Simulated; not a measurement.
G0W0 rungs for Ga2S3 (alpha (ferroelectric) quintuple layer).

The cell holds 5 atoms: 3 S and 2 Ga. Its edges and angles: a = 3.646 Å, b = 3.646 Å, c = 35.100 Å, α = 90.0°, β = 90.0°, γ = 120.0°. Vacuum lies along c.

```xyz
5
Lattice="3.6458 0.0000 0.0000 -1.8229 3.1574 0.0000 0.0000 0.0000 35.1000" Properties=species:S:1:pos:R:3
S     0.0000    0.0000   20.5257
Ga    0.0000    2.1049   19.4741
S     0.0000    2.1049   17.2575
Ga    1.8229    1.0525   15.7111
S     0.0000    0.0000   14.5743
```

The structure was relaxed with PBE. The runs that relaxed it are not among those shown.

Runs so far (start PBE, PAW set soft_1 files, 6×6×1 mesh). Times are wall times on 4 threads of Arm Neoverse V2, shared host, good to a factor of about two.

```
bands summed  cutoff (eV)  gap on the mesh (eV)     time
         101         19.5                 3.043     27 s
         245           39                 2.977     79 s
         502           65                 3.015  5.7 min
```

Q: What should the next rung give, with 905 bands and screening to 97.5 eV, and where is the limit?

The error falls about as one over the bands when the cutoff rises with them. A line through the two highest rungs given predicts 3.032 eV; the run gave 3.030 eV, close to it. The two highest rungs put the limit near 3.047 eV, the pair below near 3.052 eV; their difference is a rough measure of what is unsettled in bands and cutoff; the mesh is a separate error.

Gaps are over the mesh's points; an edge off the mesh would be missed. Limits: not at the basis limit; coarse mesh for a sheet; no spin-orbit coupling.

[Paths, hosts, dates, memory and timing lines, banners, echoed tables and standing remarks are left out of the program output.]

[Logs are printed without paths, hosts, clocks, repeated set-up lines and the standing remarks that a program may print on its own settings, such as how far it seeks lower states.]

[Runs of the session that timed out or met a known fault of the program may be left out.]

[Cells called generated may have been cut or substituted from an entry of the Crystallography Open Database or the Materials Project.]

[Hosts, paths, dates, database ids (printed as entryN), source tags and the programs' standing remarks are cut or masked in the printed files.]
